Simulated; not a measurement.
# LuPdO2 in the infinite layer structure: how far a computed U hangs on its recipe

Aim: a Hubbard U for Pd in LuPdO2 in the infinite layer structure from linear response, and how it converges.

Method: functionals named at each step; plane waves, U on orthogonalised atomic orbitals unless named otherwise, collinear spin, no spin–orbit coupling.

## Step 1: The structure

The structure is tetragonal, space group P4/mmm (No. 123). Conventional cell: a = 4.058 Å, b = 4.058 Å, c = 2.973 Å, α = 90.00°, β = 90.00°, γ = 90.00°. Lu has 8 O at 2.52 Å nearest. Nearest to Pd lie 4 O at 2.03 Å. Nearest to O lie 2 Pd at 2.03 Å and 4 Lu at 2.52 Å. infinite layer prototype, lattice guessed from radii. Farther neighbours and most contacts between anions are not listed.

This cell was built for the study (infinite layer prototype, lattice guessed from radii), not taken from an experiment; the compound need not form in this structure.

The cell was relaxed beforehand under PBEsol with U = 2.4 eV on Pd d, ortho-atomic projectors, from parallel moments.

## Step 2: The reference order

The response depends on the magnetic state, so a state is chosen first, with a typed U.

3 starts were run under PBE with U = 2.04 eV on Pd d, ortho-atomic projectors; the lowest per atom is taken, and its run is shown. Energies are taken at zero occupation width. All starts end non-magnetic.

Contents of input.yaml:

```yaml
crystal:
  lattice:
    - [4.057630072, 0.0, 0.0]
    - [0.0, 4.057630072, 0.0]
    - [0.0, 0.0, 2.973351793]
  atoms:
    - { symbol: Lu, position: [0.5, 0.5, 0.5] }
    - { symbol: Pd, position: [0.0, 0.0, 0.0], spin: 1.0 }
    - { symbol: O, position: [0.5, 0.0, 0.0] }
    - { symbol: O, position: [0.0, 0.5, 0.0] }
magnetization:
  spin_polarized: true
kpoints:
  mp_grid: { grid: [6, 6, 9] }
hamiltonian:
  xc: pbe
  hubbard:
    sites: [{ species: Pd, l: d, u_eff: 2.04 }]
    projectors: ortho-atomic
scf:
  occupations: { method: fermi_dirac, width: 0.05 }
output:
  eigenvalues: true
```

Command:

```console
dft run input.yaml --threads 4 --pin off --max-ram 8192MiB --backend cpu --events-out ev --progress --plain --runs-dir out
```

Numbers of over 12 decimals in the logs are rounded to 6 here.

Log:

```text
Engine: dft, aarch64-unknown-linux-gnu
Pseudopotentials: kind: paw
Pseudopotential: Lu, paw, valence charge 25, recommended cutoff 420 eV (normal), Lu.paw
Pseudopotential: Pd, paw, valence charge 18, recommended cutoff 420 eV (normal), Pd.paw
Pseudopotential: O, paw, valence charge 6, recommended cutoff 420 eV (normal), O.paw
Functional definition: PBE
  parameter kappa = 0.804
  parameter beta = 0.066725
  exchange = pbe_x(kappa = kappa, mu = beta*pi^2/3)
  correlation = pbe_c(beta = beta)
Crystal: 4 atoms, lattice volume = 48.954 Å³
Basis set: ecut = 420 eV, 953 PW (Γ)
Bands: 34, of which v1, the nominal top of the filled ones, is band 28 counted from 1 (27 counted from 0)
Symmetry: 16 space group operations
Space group: P4/mmm (ITA 123), of the structure as read, at distance tolerance 3.7e-5 Å
Magnetic group: BNS 123.339 (UNI 999), of the structure as read, at distance tolerance 3.7e-5 Å
k-points: 50 of 324
Non-local potential: Lu, projectors of the file, l = 0: 3, l = 1: 2, l = 2: 2, l = 3: 3
Non-local potential: Pd, projectors of the file, l = 0: 2, l = 1: 2, l = 2: 2, l = 3: 1
Non-local potential: O, projectors of the file, l = 0: 2, l = 1: 2, l = 2: 1
PAW form: soft (Blöchl's): semilocal exchange-correlation on the pseudo side does not see the compensation charge
PAW one-centre angular grid: Lu, 590 points (default); XC on 64 Gauss nodes
PAW one-centre angular grid: Pd, 590 points (default); XC on 64 Gauss nodes
PAW one-centre angular grid: O, 110 points (default); XC on 64 Gauss nodes
[...]
Absolute magnetization: 0.0000 μB (∫|ρ↑−ρ↓|, with the PAW one-centre terms)
Spin contamination: 0.0000 ħ² per cell (⟨S²⟩ above its minimum at these occupations)
Per-site moments (μB) at R_I (Å): [(-4.116975397775169e-7, 1.037525), (-3.684685667449398e-7, 0.836886), (2.509014048678587e-7, 0.836886), (2.509014049700954e-7, 0.836886)]
Free energy (F): -22840.894172 eV
Harris-Foulkes:  -22840.894172 eV  (|F-HF|=7.28e-12)
Internal energy: -22840.890090 eV  (E = F + TS)
E sigma→0 (E₀):  -22840.892131 eV
Entropy (-TS):   -0.004082 eV (-1.020 meV/atom)
Fermi energy:    18.045932 eV
--- Per-component energies (eV) ---
  E_band       = -29.913475
  E_kinetic    = 1285.256400
  E_local      = -8448.151548  (includes V_loc(G=0)·N_el)
  E_nonlocal   = 892.206729
  E_hartree    = 3477.787903
  E_xc         = -535.806707
  E_vxc        = -660.250135  (∫ρ·V_xc dr)
  E_hubbard    = 0.743958  (on-site DFT+U / exact-exchange correction)
  E_vhub       = -7.702435  (the Hubbard potential's part of the band-sum identity)
  E_paw        = -11440.502766  (= ΣΔE_a)
  E_vpaw       = -46.853322  (= ΣTr[D̂ρ^β])
  E_aug_tail   = 0.005076  (compensation charges beyond the density's cutoff)
  E_ewald      = -8072.429133
  E_smearing   = -0.004082  (= −TS)
  E_closure    = -0.000000  (closes the sum)
  Σ components = -22840.894172   (vs F -22840.894172, Δ=0.00e0)
--- Band table (eV; the first three rows and the last of 100) ---
  k-point 0 ↑: bands = [... 24 lower, 14.5638, 14.5638, 14.5720, 16.0530, 16.6600, 18.6523, 21.0887, 21.4136, ... 2 higher]
  k-point 1 ↑: bands = [... 24 lower, 14.1662, 14.4371, 14.4371, 16.0689, 17.2601, 18.9908, 21.3994, 21.5274, ... 2 higher]
  k-point 2 ↑: bands = [... 24 lower, 14.1383, 14.1383, 14.5559, 16.0993, 18.9370, 19.7392, 21.3581, 22.4767, ... 2 higher]
  k-point 49 ↓: bands = [... 24 lower, 15.9131, 16.3605, 16.6119, 18.1720, 20.0651, 20.0651, 20.9274, 21.4926, ... 2 higher]
Occupation matrices written to <dir>
[key lines of the parts left out:]
SCF converged after 18 iterations
Magnetization: -0.0000 μB (27.5000 up, 27.5000 down)
```

The job ended after 4.7 s (4 threads of Arm Neoverse V2, shared host; peak memory 0.49 GiB; 18 s of CPU time).

The column dr2 measures how far the density is from self-consistency, as an energy; F and HF (Harris–Foulkes) agree once it is small.

```
                       start  atoms   final state  energy (meV an atom)
                  parallel +      4  non-magnetic                   0.0
compensated q=(1/2,1/2,0) +−      8  non-magnetic                   2.3
  compensated q=(0,1/2,0) +−      8  non-magnetic                   0.0
```

No atom keeps a moment above 0.05 μB.

Spin density of the compensated q=(1/2,1/2,0) +− start:

## Step 3: PBE

A run without U, to see what the plain functional makes of this start.

Contents of input.yaml:

```yaml
crystal:
  lattice:
    - [4.057630072, 0.0, 0.0]
    - [0.0, 4.057630072, 0.0]
    - [0.0, 0.0, 2.973351793]
  atoms:
    - { symbol: Lu, position: [0.5, 0.5, 0.5] }
    - { symbol: Pd, position: [0.0, 0.0, 0.0] }
    - { symbol: O, position: [0.5, 0.0, 0.0] }
    - { symbol: O, position: [0.0, 0.5, 0.0] }
kpoints:
  mp_grid: { grid: [7, 7, 9] }
hamiltonian:
  xc: pbe
scf:
  occupations: { method: fermi_dirac, width: 0.05 }
output:
  eigenvalues: true
magnetization:
  spin_polarized: false
```

Log:

```text
[...]
Crystal: 4 atoms, lattice volume = 48.954 Å³
Basis set: ecut = 420 eV, 953 PW (Γ)
Bands: 33, of which v1, the nominal top of the filled ones, is band 28 counted from 1 (27 counted from 0)
Symmetry: 16 space group operations
[...]
k-points: 50 of 441
[...]
SCF iter   1: F=—  HF=-22841.654530 eV  |F-HF|=—  |Δ(HF+E_count)|=         —  Δρ=1.02e-2  dr2=5.58e-2  ethr=1.77e-3  ⟨swp⟩=5.9  Hψ=7592  notcnv=0
[...]
SCF iter   8: F=-22841.642666 eV  HF=-22841.642666 eV  |F-HF|=1.26e-8  |Δ(HF+E_count)|=   1.04e-7  Δρ=7.78e-6  dr2=2.70e-8  ethr=1.82e-10  ⟨swp⟩=8.0  Hψ=7258  notcnv=0
SCF 1 converged in 8 iterations: F = -22841.642666 eV  dr2 = 2.70e-8
[...]
SCF converged after 8 iterations
Free energy (F): -22841.642666 eV
[...]
Internal energy: -22841.631726 eV  (E = F + TS)
E sigma→0 (E₀):  -22841.637196 eV
Entropy (-TS):   -0.010940 eV (-2.735 meV/atom)
Fermi energy:    18.100376 eV
[...]
--- Band table (eV; the first three rows and the last of 50) ---
  k-point 0: bands = [... 24 lower, 14.6045, 15.3155, 15.3155, 16.1323, 16.7058, 18.7308, 21.1453, 21.5110, ... 1 higher]
  k-point 1: bands = [... 24 lower, 14.3396, 15.1784, 15.1784, 16.1476, 17.3052, 19.0501, 21.4917, 21.5838, ... 1 higher]
  k-point 2: bands = [... 24 lower, 14.8419, 14.8419, 15.0106, 16.1768, 18.9816, 19.7647, 21.4363, 22.5335, ... 1 higher]
  k-point 49: bands = [... 24 lower, 16.2374, 16.7500, 17.1249, 18.4924, 20.2254, 20.2736, 20.8073, 21.6757, ... 1 higher]
```

Run time: 1.1 s. Hardware: 4 threads; peak memory 0.42 GiB; 4 s of CPU time.

This step gave:

| Quantity | Value |
| --- | --- |
| magnetization | 0 μB |
| final state | non-magnetic |

Spin is switched off in this run, so a non-magnetic state is imposed, not found.

## Step 4: Another input

The input is changed on purpose, to see how the run answers a poor choice.

Changes to input.yaml since step 3:

```diff
@@ -16,2 +16,3 @@
   occupations: { method: fermi_dirac, width: 0.05 }
+  max_iter: 50
 output:
@@ -20 +21,3 @@
   spin_polarized: false
+basis:
+  ecutwfc: "520 ev"
```

Log:

```text
Error: YAML parse error: error: line 23 column 12: unknown unit factor `ev` — a unit is read by its exact case: `eV` is a unit here, `ev` is not
  --> <input>:23:12
   |
21 |   spin_polarized: false
22 | basis:
23 |   ecutwfc: "520 ev"
   |            ^ unknown unit factor `ev` — a unit is read by its exact case: `eV` is a unit here, `ev` is not
```

Run time: 0.02 s. Hardware: 4 threads; peak memory 0.023 GiB.

The input was rejected at the start.

The program's message: “Error: YAML parse error: error: line 23 column 12: unknown unit factor `ev` — a unit is read by its exact case: `eV` is a unit here, `ev` is not”

The change that led to it: basis.ecutwfc = "520 ev".

## Step 5: PBE, one cell

The cheapest recipe shifts the site in the one cell.

input.yaml, the sections that differ from step 4:

```yaml
kpoints:
  mp_grid: { grid: [5, 5, 6] }
hamiltonian:
  xc: pbe
  hubbard:
    sites: [{ species: Pd, l: d, u_eff: linear-response }]
    projectors: ortho-atomic
scf:
  occupations: { method: fermi_dirac, width: 0.05 }
# crystal, output, magnetization: as in step 4
# basis: removed
```

Log:

```text
[...]
davidson cushion auto → off  (block headroom 5 ≥ Hubbard manifold empty extent 0; pin scf.eigensolver.cushion to override)
LR-U cycle 1: input U_eff = [0.000] eV
Crystal: 4 atoms, lattice volume = 48.954 Å³
Basis set: ecut = 420 eV, 953 PW (Γ)
Bands: 33, of which v1, the nominal top of the filled ones, is band 28 counted from 1 (27 counted from 0)
Symmetry: 16 space group operations
[...]
k-points: 24 of 150
[...]
SCF iter   1: F=—  HF=-22853.027322 eV  |F-HF|=—  |Δ(HF+E_count)|=         —  Δρ=3.73e-1  dr2=1.48e2  ethr=1.00e-1  ⟨swp⟩=4.0  Hψ=2089  notcnv=0
[...]
SCF iter  17: F=-22841.637142 eV  HF=-22841.637142 eV  |F-HF|=3.64e-12  |Δ(HF+E_count)|=  4.73e-11  Δρ=1.20e-7  dr2=7.18e-12  ethr=1.00e-12  ⟨swp⟩=2.0  Hψ=1464  notcnv=0
SCF 1 converged in 17 iterations: F = -22841.637142 eV  dr2 = 7.18e-12
[...]
SCF 2 converged in 10 iterations: F = -22841.525175 eV  dr2 = 4.03e-12
LR-U cycle 1: largest |computed − input| of the U and V asked for = 4.7615 eV
LR-U result after 1 cycle(s), on one cell, whose images are shifted too, at d_alpha = 0.0125 eV:
  orbit [1]: n₀ = 8.9581, χ₀ = -0.2388 eV⁻¹, χ = -0.1117 eV⁻¹, U = 4.762 eV (written back: yes)
Signs of the perturbation — each orbit's converged response is one sign's alone; on orbit [1], the minus sign is not solved: the plus sign's trace and free energy read its response alike
[...]
SCF 3 converged in 12 iterations: F = -22839.923766 eV  dr2 = 7.25e-8
SCF converged after 12 iterations
Free energy (F): -22839.923766 eV
[...]
Internal energy: -22839.910665 eV  (E = F + TS)
E sigma→0 (E₀):  -22839.917215 eV
Entropy (-TS):   -0.013101 eV (-3.275 meV/atom)
Fermi energy:    17.998592 eV
[...]
--- Band table (eV; the first three rows and the last of 24) ---
  k-point 0: bands = [... 24 lower, 13.8020, 14.0430, 14.5296, 15.9843, 16.5078, 18.5677, 20.9959, 21.2740, ... 1 higher]
  k-point 1: bands = [... 24 lower, 13.7564, 13.7564, 13.8037, 16.0166, 17.8304, 19.2985, 21.2543, 21.8830, ... 1 higher]
  k-point 2: bands = [... 24 lower, 13.6331, 13.6331, 14.6385, 16.0638, 20.5460, 21.2007, 21.3222, 23.2101, ... 1 higher]
  k-point 23: bands = [... 24 lower, 15.1984, 15.6563, 16.7350, 18.0285, 20.1338, 20.1944, 20.6393, 21.6563, ... 1 higher]
Occupation matrices written to <dir>
```

It took 2.6 s on 4 threads; peak memory 0.4 GiB; 9.2 s of CPU time.

Site by site:

```
site  electrons  χ₀ (1/eV)  χ (1/eV)  U (eV)
 Pd2      8.958    -0.2388   -0.1117    4.76
```

For Pd2 the on-site elements alone give 1/χ₀ − 1/χ = 4.76 eV, the inverses of the full matrices 4.76 eV, and the program reports 4.76 eV. The state, moments and gap printed next belong to the closing SCF at this U.

This step gave:

```yaml
magnetization: 0 μB
final_state: non-magnetic
```

U on Pd is 4.76 eV. All images of the site are shifted together here, so the value is not converged.

Spin is switched off in this run, so a non-magnetic state is imposed, not found.

## Step 6: PBE, q-mesh 2×2×2

A mesh of wavevectors stands for a supercell in which the shifted site is farther from its images.

Changes to input.yaml since step 5:

```diff
@@ -11,3 +11,3 @@
 kpoints:
-  mp_grid: { grid: [5, 5, 6] }
+  mp_grid: { grid: [6, 6, 6] }
 hamiltonian:
@@ -17,2 +17,3 @@
     projectors: ortho-atomic
+    lr: { qmesh: [2, 2, 2] }
 scf:
```

Log:

```text
[...]
LR-U cycle 1: input U_eff = [0.000] eV
Crystal: 4 atoms, lattice volume = 48.954 Å³
Basis set: ecut = 420 eV, 953 PW (Γ)
Bands: 33, of which v1, the nominal top of the filled ones, is band 28 counted from 1 (27 counted from 0)
Symmetry: 16 space group operations
[...]
k-points: 40 of 216
[...]
SCF iter   1: F=—  HF=-22853.024656 eV  |F-HF|=—  |Δ(HF+E_count)|=         —  Δρ=3.77e-1  dr2=1.51e2  ethr=1.00e-1  ⟨swp⟩=4.1  Hψ=3490  notcnv=0
[...]
SCF iter  17: F=-22841.649619 eV  HF=-22841.649619 eV  |F-HF|=7.28e-12  |Δ(HF+E_count)|=  7.28e-12  Δρ=1.19e-7  dr2=5.87e-12  ethr=1.00e-12  ⟨swp⟩=2.0  Hψ=2434  notcnv=0
SCF 1 converged in 17 iterations: F = -22841.649619 eV  dr2 = 5.87e-12
[...]
LR-U reference ψ shed before the perturbed-orbit SCFs — 0.02 GiB of wavefunction and exchange-operator storage released
NSCF: frozen V_eff on 40 k-points
[...]
DFPT response loops at q = (0, -0.5, 0) (fractional): preconditioner auto → Kerker (q_TF=auto, 2.782 Å⁻¹) (partly filled bands, converged f_vac=0.000); β = 1.00, the filter's whole step (`scf.mixing.beta` (0.50) is not read by the response loops under this deck's `scf.mixing.preconditioner`; to damp them name `kerker` or `kerker_dos`, under which they read `scf.mixing.beta`, and type it under 1.00, their step now; both keys bind the ground state too); Broyden in place of MSR1
[...]
LR-U cycle 1: largest |computed − input| of the U and V asked for = 5.7889 eV
LR-U result after 1 cycle(s), on the 2×2×2 q mesh at shift [0, 0, 0]:
[...]
q = [0.0000, 0.0000, 0.0000], weight 0.1250: sites [1] shifted on 40 pairs of k-points with 33 bands, 7 passes, the loops' stops and last bands leave some 3.0e-5 eV⁻¹ in χ
[...]
SCF 2 converged in 13 iterations: F = -22839.595249 eV  dr2 = 7.24e-9
SCF converged after 13 iterations
Free energy (F): -22839.595249 eV
[...]
Internal energy: -22839.591254 eV  (E = F + TS)
E sigma→0 (E₀):  -22839.593251 eV
Entropy (-TS):   -0.003994 eV (-0.999 meV/atom)
Fermi energy:    17.921144 eV
[...]
--- Band table (eV; the first three rows and the last of 40) ---
  k-point 0: bands = [... 24 lower, 13.8063, 14.0404, 14.5262, 15.9209, 16.4974, 18.5350, 20.9756, 21.2383, ... 1 higher]
  k-point 1: bands = [... 24 lower, 13.7042, 13.7340, 13.7340, 15.9541, 17.8206, 19.2826, 21.2229, 21.8640, ... 1 higher]
  k-point 2: bands = [... 24 lower, 13.6305, 13.6305, 14.3167, 16.0021, 20.5438, 21.1791, 21.3175, 23.2003, ... 1 higher]
  k-point 39: bands = [... 24 lower, 15.2724, 15.6461, 16.5690, 17.4456, 19.8660, 19.8660, 20.8871, 21.3634, ... 1 higher]
Occupation matrices written to <dir>
```

Wall time 29 s (4 threads); peak memory 0.55 GiB.

The response of each shell:

```
site  electrons  χ₀ (1/eV)  χ (1/eV)  U (eV)
 Pd2      8.961    -0.3992   -0.1196    5.79
```

For Pd2 the on-site elements alone give 1/χ₀ − 1/χ = 5.85 eV, the inverses of the full matrices 5.60 eV, and the program reports 5.79 eV, after an interpolation towards a dense mesh that it makes on unshifted meshes and on single cells of several shells. The state, moments and gap printed next belong to the closing SCF at this U.

This step gave:

| Property | Result |
| --- | --- |
| magnetization | 0 μB |
| final state | non-magnetic |

U on Pd is 5.79 eV here against 4.76 eV (+22 %) in the run that differs in the way the response is sampled and in its k-mesh (PBE, one cell), at 12 times its CPU time. Only one of the two values carries the program's interpolation, which is part of the difference.

Spin is switched off in this run, so a non-magnetic state is imposed, not found.

## Step 7: PBE, shifted q-mesh 2×2×2

A mesh of wavevectors stands for a supercell in which the shifted site is farther from its images; shifted off q = 0, it leaves out the wavevector at which all images move together.

Changes to input.yaml since step 6:

```diff
@@ -11,3 +11,3 @@
 kpoints:
-  mp_grid: { grid: [6, 6, 6] }
+  mp_grid: { grid: [8, 8, 8] }
 hamiltonian:
@@ -17,3 +17,3 @@
     projectors: ortho-atomic
-    lr: { qmesh: [2, 2, 2] }
+    lr: { qmesh: [2, 2, 2], qmesh_shift: [0.5, 0.5, 0.5] }
 scf:
```

Log:

```text
[...]
LR-U cycle 1: input U_eff = [0.000] eV
Crystal: 4 atoms, lattice volume = 48.954 Å³
Basis set: ecut = 420 eV, 953 PW (Γ)
Bands: 33, of which v1, the nominal top of the filled ones, is band 28 counted from 1 (27 counted from 0)
Symmetry: 16 space group operations
[...]
k-points: 75 of 512
[...]
k-point 0: bands = [... 24 lower, 13.8076, 14.0392, 14.5250, 15.8996, 16.5118, 18.5247, 20.9769, 21.2349, ... 1 higher]
  k-point 1: bands = [... 24 lower, 13.7599, 13.7599, 14.0197, 15.9208, 17.2694, 18.9855, 21.2271, 21.5198, ... 1 higher]
  k-point 2: bands = [... 24 lower, 13.6741, 13.6741, 13.7635, 15.9581, 19.3391, 19.9425, 21.2026, 22.6124, ... 1 higher]
  k-point 74: bands = [... 24 lower, 15.2354, 15.6034, 16.5113, 17.4429, 19.8743, 19.8743, 20.8748, 21.3661, ... 1 higher]
Occupation matrices written to <dir>
[key lines of the parts left out:]
SCF converged after 12 iterations
Free energy (F): -22839.520098 eV
Fermi energy:    17.885607 eV
```

The job ended after 34 s (4 threads; peak memory 1.1 GiB; 2.2 min of CPU time).

The response of each shell:

```
site  electrons  χ₀ (1/eV)  χ (1/eV)  U (eV)
 Pd2      8.957    -0.5165   -0.1265    5.97
```

For Pd2 the on-site elements alone give 1/χ₀ − 1/χ = 5.97 eV, the inverses of the full matrices 5.97 eV, and the program reports 5.97 eV. The state, moments and gap printed next belong to the closing SCF at this U.

Numbers from this step:

| Quantity | Value |
| --- | --- |
| magnetization | 0 μB |
| final state | non-magnetic |

U on Pd is 5.97 eV here against 5.79 eV (+3 %) in the run that differs in the way the response is sampled and in its k-mesh (PBE, q-mesh 2×2×2), at 1.2 times its CPU time. Only one of the two values carries the program's interpolation, which is part of the difference.

Spin is switched off in this run, so a non-magnetic state is imposed, not found.

(Part 1 of 3 ends here.)

[Logs and program files are shortened in this print: banners, set-up blocks, solver, clock and traceback lines can be left out without a mark of their own.]

[Logs are printed without paths, hosts, clocks, repeated set-up lines and the standing remarks that a program may print on its own settings, such as how far it seeks lower states.]

[Hosts, paths, dates, database ids (printed as entryN), source tags and the programs' standing remarks are cut or masked in the printed files.]

[Where a cell is said to come from a database of computed structures, the database is the Materials Project.]
